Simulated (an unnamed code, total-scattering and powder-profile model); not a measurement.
## Reading a pair distribution function

The sample is crystalline CdGa2. Simulated PDF in the usual small-box form: Gaussian pair peaks weighted by bi bj/⟨b⟩² (atomic numbers for X-rays), the baseline −4πρ₀r, resolution damping and a Fourier cut at Qmax. Settings: X-ray weights (bi = Z), Uiso Cd 0.0037, Ga 0.0046 Å², Qmax 20 Å⁻¹, Qdamp 0.06 Å⁻¹, Qbroad 0 Å⁻¹, δ₂ 2.5 Å², r up to 15.0 Å.

r in Å, G in Å⁻²: 0.90 -0.6, 1.00 -0.7, 1.10 -0.7, 1.20 -0.7, 1.30 -0.9, 1.40 -0.9, 1.50 -0.9, 1.60 -1.1, 1.70 -1.1, 1.80 -1.1, 1.90 -1.2, 2.00 -1.3, 2.10 -1.2, 2.20 -1.4, 2.30 -1.5, 2.40 -1.2, 2.50 -0.1, 2.60 1.2, 2.70 0.7, 2.80 -1.5, 2.90 -0.8, 3.00 4.5, 3.10 7.6, 3.20 4.2, 3.30 0.0, 3.40 -1.1, 3.50 -1.1, 3.60 -0.7, 3.70 0.8, 3.80 0.9, 3.90 -1.5, 4.00 -2.6, 4.10 -1.3, 4.20 0.0, 4.30 0.0, 4.40 -0.8, 4.50 -0.9, 4.60 -0.4, 4.70 -0.8, 4.80 -2.1, 4.90 -2.0, 5.00 -0.7, 5.10 -0.2, 5.20 0.5, 5.30 1.3, 5.40 0.0, 5.50 -0.1, 5.60 4.0, 5.70 6.2, 5.80 1.9, 5.90 -2.4, 6.00 -2.1, 6.10 -1.3, 6.20 -1.3, 6.30 0.1, 6.40 1.1, 6.50 0.3, 6.60 0.8, 6.70 2.6, 6.80 2.0, 6.90 -0.8, 7.00 -2.3, 7.10 -2.1, 7.20 -2.1, 7.30 -2.7, 7.40 -1.8, 7.50 0.0, 7.60 0.0, 7.70 -1.1, 7.80 0.6, 7.90 2.4, 8.00 0.6, 8.10 -1.1, 8.20 1.3, 8.30 2.8, 8.40 0.7, 8.50 -1.0, 8.60 -0.9, 8.70 -0.8, 8.80 0.5, 8.90 2.8, 9.00 3.1, 9.10 1.2, 9.20 -0.2, 9.30 -1.3, 9.40 -1.9, 9.50 -1.0, 9.60 -0.1, 9.70 -1.0, 9.80 -1.4, 9.90 0.4, 10.00 1.5, 10.10 -0.5, 10.20 -3.4, 10.30 -3.7, 10.40 -1.6, 10.50 0.1, 10.60 1.1, 10.70 2.7, 10.80 3.5, 10.90 1.7, 11.00 -0.5, 11.10 -1.4, 11.20 -1.7, 11.30 -0.9, 11.40 1.4, 11.50 3.0, 11.60 2.6, 11.70 2.2, 11.80 1.7

Q: Which pairs make the first peaks, at what distances and how many?

| maximum (Å) | G (Å⁻²) | heaviest pairs near it |
| --- | --- | --- |
| 2.63 | 1.3 | Ga–Ga 2.562 to 2.710 Å, 4 per Ga on average |
| 3.09 | 7.6 | Cd–Ga 3.014 to 3.135 Å, 10 per Cd on average |
| 3.75 | 1.2 | Cd–Ga 3.662 Å, 2 per Cd on average; Cd–Cd 3.796 Å, 2 per Cd on average; Ga–Ga 3.758 Å, 2 per Ga on average |
| 4.24 | 0.2 | Cd–Cd 4.224 Å, 2 per Cd on average; Ga–Ga 4.224 to 4.298 Å, 4 per Ga on average |

Weights bi bj/⟨b⟩² an atom pair: Cd–Cd 1.71, Cd–Ga 1.11, Ga–Ga 0.71.

Below the shortest distance G follows −4πρ₀r with ρ₀ = 0.0507 Å⁻³, a slope of -0.637 Å⁻³. The cut at Qmax adds ripples of period 2π/Qmax = 0.31 Å.

The structure:

Space group Imma (no. 74), a = 4.2242 Å, b = 7.1044 Å, c = 7.8854 Å.

```csv
site,atom,x,y,z
4e,Cd,1/2,1/4,0.4151
8h,Ga,0,0.9407,0.3466
```

The structure is made up (other elements in a known structure type) and was relaxed with DFT (PBEsol) in that symmetry; it need not be stable.

Measured cost: 52 s on 4 threads of Intel Xeon 6975P-C (Granite Rapids), shared host (unnamed code, cell relaxation, PBEsol, CdGa2, 6 atoms, k-mesh 7×7×7, cutoff 420 eV).

[Logs are printed without paths, hosts, clocks, repeated set-up lines and the standing remarks that a program may print on its own settings, such as how far it seeks lower states.]

[A formula made up here can match a known compound.]
